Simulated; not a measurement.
Computed results, one entry a study.

### The stack of 1T-SnO2 under 2H-WS2, upper layer turned by 180° between two gates

The cell holds 6 atoms: 2 O, 1 Sn, 2 S and 1 W. Its edges and angles: a = 3.155 Å, b = 3.155 Å, c = 46.001 Å, α = 90.0°, β = 90.0°, γ = 120.0°. Regions: layer 1: 1T-SnO2, 3 atoms (2 O and 1 Sn); layer 2: 2H-WS2, 3 atoms (2 S and 1 W). Vacuum lies along c.

```
method                                   : plane-wave DFT, PBEsol-D3(BJ), built-in PAW (and 1 further level or step)
program                                  : unnamed code
settings of one run                      : cutoff 420 eV, 30×30×1 k-mesh, Fermi-Dirac occupations, smearing width 0.05 eV, 2 layers, stack of 1T-SnO2 under 2H-WS2, upper layer turned by 180°, gates two, opposite, displacement field 0, PAW set soft 2, distance from the layer to a gate 4 Å
cost                                     : 8 runs, 9.4 min in all on 4 threads of Arm Neoverse V1, shared host (the runs of this entry)
notes                                    : The program’s warnings: xc potential rough in thin density. Spin-orbit coupling is left out, which matters for the bands of elements this heavy.
gap with uncharged gates                 : 0.974 eV
electrostatic distance between the gates : 7.42 Å
geometric distance between the gates     : 15.8 Å
gap at 4.34 V/nm                         : 0.699 eV
```

The gap goes from 0.97 to 0.70 eV at 4.3 V/nm. The layers screen the field: the voltage is that of a vacuum gap 8.4 Å narrower than the real distance.

[Logs are printed without paths, hosts, clocks, repeated set-up lines and the standing remarks that a program may print on its own settings, such as how far it seeks lower states.]

[Hosts, paths, dates, database ids (printed as entryN), source tags and the programs' standing remarks are cut or masked in the printed files.]

[Maps of the electrostatic potential energy from the program leave out the sawtooth potential of an applied field or a dipole correction, so their vacuum need not be flat; planar profiles and work functions include it.]
